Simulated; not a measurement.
## The hydrogen interstitial H_i (antibonding, by Se) in CdSe (F-43m) at charge 0

One charge state (0) of a hydrogen interstitial in CdSe (F-43m), run in a cell of 54 host atoms with 1 H put in.

Main program and level: unnamed code; plane-wave PAW DFT, r2SCAN; relaxation and single points of a defect supercell.

## Step 1: Set-up

The cell holds 55 atoms: 27 Cd, 27 Se and 1 H. Its edges and angles: a = 13.013 Å, b = 13.013 Å, c = 13.013 Å, α = 60.0°, β = 60.0°, γ = 60.0°. It derives from CdSe (space group F-43m). Nearest the centre at fractional (0.464, 0.464, 0.276): H55 at 0.00 Å, Se28 at 1.49 Å, Cd27 at 2.58 Å, Cd45 at 2.58 Å, Cd33 at 2.58 Å, Se26 at 3.24 Å, Se44 at 3.24 Å, Se32 at 3.24 Å.

Known beforehand: the electronic dielectric constant, 8.43, and the static one, 12.20, computed on the host (DFPT, PBEsol, on the r2SCAN cell), and a cell off the functional's own equilibrium shifts the ionic part.

The cell's shortest repeat is 13.0 Å.

The run is spin-polarised, with the moment locked to 1 μB.

## Step 2: Relaxing the atoms, r2SCAN

Each atom starts 0.05 Å or so off its site in a random direction: a symmetric start keeps its symmetry, and would miss off-centre moves and Jahn–Teller distortions. Forces are taken at one point at (¼, ¼, ¼). The electron count is odd, so at least one spin is unpaired; this run locks the moment at 1 μB.

The input, q0_M1.relax/input.yaml:

```yaml
crystal:
  lattice:
    - [0.0, 9.20141056, 9.20141056]
    - [9.20141056, 0.0, 9.20141056]
    - [9.20141056, 9.20141056, 0.0]
  atoms:
    - { symbol: Cd, position: [0.0, 0.0, 0.0] }
    - { symbol: Se, position: [0.08333333, 0.08333333, 0.08333333] }
    - { symbol: Cd, position: [0.0, 0.0, 0.33333333] }
    - { symbol: Se, position: [0.08333333, 0.08333333, 0.41666667] }
    - { symbol: Cd, position: [0.0, 0.0, 0.66666667] }
    - { symbol: Se, position: [0.08333333, 0.08333333, 0.75] }
    - { symbol: Cd, position: [0.0, 0.33333333, 0.0] }
    - { symbol: Se, position: [0.08333333, 0.41666667, 0.08333333] }
    - { symbol: Cd, position: [0.0, 0.33333333, 0.33333333] }
    - { symbol: Se, position: [0.08333333, 0.41666667, 0.41666667] }
    - { symbol: Cd, position: [0.0, 0.33333333, 0.66666667] }
    - { symbol: Se, position: [0.08333333, 0.41666667, 0.75] }
    - { symbol: Cd, position: [0.0, 0.66666667, 0.0] }
    - { symbol: Se, position: [0.08333333, 0.75, 0.08333333] }
    - { symbol: Cd, position: [0.0, 0.66666667, 0.33333333] }
    - { symbol: Se, position: [0.08333333, 0.75, 0.41666667] }
    - { symbol: Cd, position: [0.0, 0.66666667, 0.66666667] }
    - { symbol: Se, position: [0.08333333, 0.75, 0.75] }
    - { symbol: Cd, position: [0.33333333, 0.0, 0.0] }
    - { symbol: Se, position: [0.41666667, 0.08333333, 0.08333333] }
    - { symbol: Cd, position: [0.33333333, 0.0, 0.33333333] }
    - { symbol: Se, position: [0.41666667, 0.08333333, 0.41666667] }
    - { symbol: Cd, position: [0.33333333, 0.0, 0.66666667] }
    - { symbol: Se, position: [0.41666667, 0.08333333, 0.75] }
    - { symbol: Cd, position: [0.33333333, 0.33333333, 0.0] }
    - { symbol: Se, position: [0.41666667, 0.41666667, 0.08333333] }
    - { symbol: Cd, position: [0.33333333, 0.33333333, 0.33333333] }
    - { symbol: Se, position: [0.41666667, 0.41666667, 0.41666667] }
    - { symbol: Cd, position: [0.33333333, 0.33333333, 0.66666667] }
    - { symbol: Se, position: [0.41666667, 0.41666667, 0.75] }
    - { symbol: Cd, position: [0.33333333, 0.66666667, 0.0] }
    - { symbol: Se, position: [0.41666667, 0.75, 0.08333333] }
    - { symbol: Cd, position: [0.33333333, 0.66666667, 0.33333333] }
    - { symbol: Se, position: [0.41666667, 0.75, 0.41666667] }
    - { symbol: Cd, position: [0.33333333, 0.66666667, 0.66666667] }
    - { symbol: Se, position: [0.41666667, 0.75, 0.75] }
    - { symbol: Cd, position: [0.66666667, 0.0, 0.0] }
    - { symbol: Se, position: [0.75, 0.08333333, 0.08333333] }
    - { symbol: Cd, position: [0.66666667, 0.0, 0.33333333] }
    - { symbol: Se, position: [0.75, 0.08333333, 0.41666667] }
    - { symbol: Cd, position: [0.66666667, 0.0, 0.66666667] }
    - { symbol: Se, position: [0.75, 0.08333333, 0.75] }
    - { symbol: Cd, position: [0.66666667, 0.33333333, 0.0] }
    - { symbol: Se, position: [0.75, 0.41666667, 0.08333333] }
    - { symbol: Cd, position: [0.66666667, 0.33333333, 0.33333333] }
    - { symbol: Se, position: [0.75, 0.41666667, 0.41666667] }
    - { symbol: Cd, position: [0.66666667, 0.33333333, 0.66666667] }
    - { symbol: Se, position: [0.75, 0.41666667, 0.75] }
    - { symbol: Cd, position: [0.66666667, 0.66666667, 0.0] }
    - { symbol: Se, position: [0.75, 0.75, 0.08333333] }
    - { symbol: Cd, position: [0.66666667, 0.66666667, 0.33333333] }
    - { symbol: Se, position: [0.75, 0.75, 0.41666667] }
    - { symbol: Cd, position: [0.66666667, 0.66666667, 0.66666667] }
    - { symbol: Se, position: [0.75, 0.75, 0.75] }
    - { symbol: H, position: [0.463513, 0.463513, 0.276127] }
  host:
    repeats: [3, 3, 3]
    atoms:
      - { symbol: Cd, position: [0.0, 0.0, 0.0] }
      - { symbol: Se, position: [0.25, 0.25, 0.25] }
basis:
  ecutwfc: 500
  xc_grid: 2
hamiltonian:
  xc: r2scan
  pseudopotentials: { kind: paw, paw: { folder: soft_1 } }
kpoints:
  mp_grid: { grid: [1, 1, 1], shift: [0.25, 0.25, 0.25] }
magnetization:
  spin_polarized: true
  initial_magnetization: 1
  spin_locking: { lock_magnetization: hard }
scf:
  occupations: { method: fixed }
  max_iter: 60
output:
  forces: true
  charged_corrections:
    epsilon: 8.43
    static_epsilon: 12.2
    defect_position: [0.463513, 0.463513, 0.276127]
relax:
  f_tol: 0.02
  max_steps: 80
  random_displacement: { amplitude: 0.05, seed: 181 }
checkpoint:
  write: "../q0_M1.relax.run"
  compress: false
  write_wavefunctions: true
  write_every: 100000
```

Command:

```console
$ dft run input.yaml --threads 32 --pin off --max-ram 56524MiB --backend cuda --events-out ev --progress --plain --runs-dir out --max-vram 78GiB
```

The log of the run:

```text
Warning: This run holds its total moment fixed (magnetization.spin_locking.lock_magnetization: hard) and mixes its density by anderson or broyden (scf.mixing.algorithm, typed or taken by auto). Slabs  [...]
Engine: dft, aarch64-unknown-linux-gnu
[...]
Pseudopotential: Cd, paw, valence charge 20, recommended cutoff 500 eV (meta_gga), soft_1/Cd.paw
Pseudopotential: Se, paw, valence charge 16, recommended cutoff 500 eV (meta_gga), soft_1/Se.paw
Pseudopotential: H, paw, valence charge 1, recommended cutoff 500 eV (meta_gga), soft_1/H.paw
Functional definition: r2SCAN
[...]
Crystal: 55 atoms, lattice volume = 1558.092 Å³
Basis set: ecut = 500 eV, 39597 PW (Γ), exchange–correlation on 192×192×192 points (8 copies of the dense FFT grid, shifted against one another)
[...]
spin=Collinear: Resta preconditioning applied to the charge; magnetization (m = ρ↑ − ρ↓) channel mixes plain (no charge-response kernel on spin).
SCF iter   2: F=—  HF=-371207.631782 eV  |F-HF|=—  |Δ(HF+E_count)|=    7.60e0  Δρ=1.58e-2 (↑1.56e-2 ↓1.58e-2)  dr2=1.31e1  dr2_τ=1.24e-1  dr2_m=8.03e-4  M=1.000 μB ∫|m|=1.048 μB  β_m=1.20  ethr=3.10e- [...]
[...]
SCF iter  12: F=-371204.647198 eV  HF=-371204.647199 eV  |F-HF|=4.49e-7  |Δ(HF+E_count)|=   8.58e-6  Δρ=1.15e-5 (↑1.15e-5 ↓1.09e-5)  dr2=4.57e-6  dr2_τ=3.59e-8  dr2_m=6.60e-8  M=1.000 μB ∫|m|=1.099 μB [...]
SCF 1 converged in 12 iterations: F = -371204.647198 eV  dr2 = 4.57e-6
[...]
relax step   1: F+E_penalty+E_count = -371204.64719828 eV  Δ(F+E_penalty+E_count) = +0.000e0 eV  max|allowed force component| = 1.007e0 eV/Å  Δτ_max = 0.0000 Å  (12 SCF iters, dr2 threshold 1.00e-5 eV [...]
[...]
relax step   8: F+E_penalty+E_count = -371205.79582583 eV  Δ(F+E_penalty+E_count) = -5.079e-4 eV  max|allowed force component| = 9.460e-3 eV/Å  Δτ_max = 0.0173 Å  (8 SCF iters, accepted)
[...]
SCF converged after 2 iterations
[...]
```

It took 20 s on 1 × NVIDIA GB200 with 32 threads of Arm Neoverse V2, shared host; peak memory 4.3 GiB.

Relaxation path:

```
step  energy less that of the first step (eV)  largest force component (eV/Å)
   1                                   0.0000                          1.0070
   2                                  -0.8964                          0.7377
   3                                  -1.0667                          0.4589
   4                                  -1.1245                          0.1064
   5                                  -1.1439                          0.1241
   6                                  -1.1480                          0.0327
   7                                  -1.1481                          0.0272
   8                                  -1.1486                          0.0095
```

The atoms that moved most (Å, from the sites as typed, ahead of the random displacement, the mean shift of all atoms taken out):

```
atom      dx      dy      dz  length
Cd29   0.352   0.353  -0.328   0.597
Se28  -0.222  -0.222   0.204   0.375
 H55  -0.205  -0.198   0.199   0.347
Cd45  -0.093   0.179   0.093   0.223
Cd33   0.173  -0.095   0.092   0.218
Cd27  -0.099  -0.101  -0.164   0.217
Se30   0.008   0.008   0.078   0.079
Cd47  -0.019   0.065   0.023   0.072
```

The largest force component ends at 0.0095 eV/Å, within the tolerance of 0.02 eV/Å. The energy fell by 1.15 eV, counted from the randomly displaced start.

Neighbours of H55 at the end:

```
atom  distance (Å)
Se28         1.466
Cd27         2.874
Cd45         2.885
Cd33         2.887
Se44         3.030
Se26         3.034
Se32         3.038
Cd43         3.592
Cd49         3.594
Cd31         3.600
```

## Step 3: Levels and charges at this geometry

The relaxed structure is kept and the sampling changed to a 2×2×2 shifted mesh. This run also reports how far each state near the gap is spread, and the spin density at the nuclei.

The sampling is now a 2×2×2 shifted mesh.

The input, q0_M1.point/input.yaml:

```yaml
crystal:
  checkpoint: "../q0_M1.relax.run"
  host: checkpoint
basis:
  ecutwfc: 500
  xc_grid: 2
hamiltonian:
  xc: r2scan
  pseudopotentials: { kind: paw, paw: { folder: soft_1 } }
kpoints:
  mp_grid: { grid: [2, 2, 2], shift: [0.5, 0.5, 0.5] }
magnetization:
  spin_polarized: true
  initial_magnetization: 1
  spin_locking: { lock_magnetization: hard }
scf:
  occupations: { method: fermi_dirac, width: 0.01 }
  max_iter: 60
output:
  forces: true
  eigenvalues: true
  charged_corrections:
    epsilon: 8.43
    static_epsilon: 12.2
    defect_position: [0.463513, 0.463513, 0.276127]
  eigenstates: { localisation: true }
  populations: true
  efg: {}
checkpoint:
  read: "../q0_M1.relax.run"
  write: "../q0_M1.point.run"
  compress: false
  write_wavefunctions: false
  write_every: 100000
```

The log of the run:

```text
[...]
crystal.checkpoint: the structure is that of <dir>, a `relax` run, at its step 8: its result, under r2scan at a charge of 0 e; 55 atoms read, 0 with a starting moment; crystal.structure_sha256 for thi [...]
Cd: output.efg is read without spin–orbit coupling, which moves field gradients at and beside such atoms by some per cent and up to a factor of two; PAW files take it under magnetization.noncollinear  [...]
[...]
Crystal: 55 atoms, lattice volume = 1558.092 Å³
Basis set: ecut = 500 eV, 39597 PW (Γ), exchange–correlation on 192×192×192 points (8 copies of the dense FFT grid, shifted against one another)
Bands: 585, of which v1, the nominal top of the filled ones, is band 487 counted from 1 (486 counted from 0)
[...]
k-points: 4 of 8 (time reversal used)
[...]
SCF 1 converged in 11 iterations: F = -371207.358010 eV  dr2 = 1.99e-8
[...]
SCF converged after 11 iterations
[...]
--- Löwdin populations: 55 sites ---
[...]
spilling = 0.004937 (of n_electrons = 973.000000)
[...]
```

Elapsed: 15 s, on 1 × NVIDIA GB200 with 32 threads; peak memory 5.4 GiB.

Under r2SCAN at a 2×2×2 shifted mesh the largest force component on this structure is 0.10 eV/Å, so it isn't at rest in these settings.

States next to the filling edge at the first k-point, on the run's own zero (eigenstates.tsv). The participation number counts the atoms that a state is spread over, of 55; bands count from 0.

```
spin  band  energy (eV)  occupation  participation  largest share on  share
down   480        6.098        1.00           36.8               Se6   0.05
down   481        6.113        1.00           34.4              Se48   0.05
down   482        6.261        1.00           36.9              Se54   0.05
down   483        6.266        1.00           38.7               Se2   0.04
down   484        6.584        1.00           34.3              Se14   0.04
down   485        6.604        1.00           36.6              Se14   0.04
down   486        8.244        0.00           53.7              Cd29   0.02
down   487        9.333        0.00           38.4              Cd29   0.08
down   488        9.461        0.00           35.1              Cd29   0.09
down   489        9.595        0.00           37.8              Cd45   0.06
down   490        9.741        0.00           38.9              Cd29   0.05
  up   481        6.099        1.00           34.4              Se48   0.05
  up   482        6.247        1.00           36.9              Se54   0.05
  up   483        6.252        1.00           38.7               Se2   0.04
  up   484        6.570        1.00           34.2              Se14   0.04
  up   485        6.590        1.00           36.6              Se14   0.04
  up   486        8.211        1.00           53.8              Cd29   0.02
  up   487        9.297        0.00           35.3              Cd29   0.09
  up   488        9.427        0.00           35.8              Cd29   0.08
  up   489        9.565        0.00           38.5              Cd45   0.06
  up   490        9.710        0.00           39.1              Cd29   0.05
  up   491        9.753        0.00           41.8              Cd17   0.04
```

The atoms' spheres hold 0.49 of the 1 μB, none over 0.02 μB.

Isotropic hyperfine couplings from the contact spin densities (Fermi contact term with core polarisation, no dipolar part), the largest:

```
atom  isotope  distance from the centre (Å)  contact spin density (e/Å³)  A (MHz)
Cd29    111Cd                          4.75                         3.68   -518.8
Cd11    111Cd                          6.04                         2.08   -293.5
Cd23    111Cd                          6.04                         2.08   -293.4
Cd47    111Cd                          6.06                         2.06   -291.1
Cd35    111Cd                          6.05                         2.06   -290.8
Cd41    111Cd                          6.05                         2.05   -289.8
Cd17    111Cd                          6.05                         2.05   -289.6
Cd45    111Cd                          2.79                         2.01   -283.9
Cd33    111Cd                          2.79                         2.00   -282.5
Se12     77Se                          5.62                         2.12    268.7
```

## Step 4: Summary of results

```yaml
charge: 0
total_moment: 1.00 μB, locked in the input
energy_gained_in_the_first_finished_relaxation_of_this_state_as_set_up: 1.15 eV, from the start as set up
largest_displacement_from_the_places_given_at_the_start: 0.60 Å
neighbours_of_h55: Se 1.47, Cd 2.87, Cd 2.88, Cd 2.89, Se 3.03, Se 3.03, Se 3.04 Å
states_at_the_filling_edge: highest filled above lowest empty
```

In words: At charge 0 the cell relaxes by 1.15 eV from its start (a figure that depends in part on that start) in its first finished relaxation; after the last one (r2SCAN) atoms stand up to 0.60 Å from the places given at the start. The energy fell by 1.149 eV from the randomly displaced start; against the sites as typed, Cd29 ends farthest off, by 0.60 Å, once the mean shift is taken out. Under r2SCAN at a 2×2×2 shifted mesh, the highest filled level lies above the lowest empty one, over k-points or spin channels, under a smearing of 0.01 eV. Under r2SCAN the spin or a carrier reads as spread out; as far as it is, those hyperfine couplings shrink as the cell grows and aren't those of a centre alone. Limits: r2SCAN makes the gap too small and tends to spread out bound carriers; spin–orbit coupling, which can matter with heavy atoms, is left out; force components of up to 0.10 eV/Å remain in a run at the final settings.

[Logs are printed without paths, hosts, clocks, repeated set-up lines and the standing remarks that a program may print on its own settings, such as how far it seeks lower states.]

[Hosts, paths, dates, database ids (printed as entryN), source tags and the programs' standing remarks are cut or masked in the printed files.]

[A defect's name tells the site on which it was built; relaxed atoms can leave that site.]

[For some hosts the program warned that the k-mesh of the response run may be too coarse for force constants and the static dielectric constant; such warnings are not shown here.]
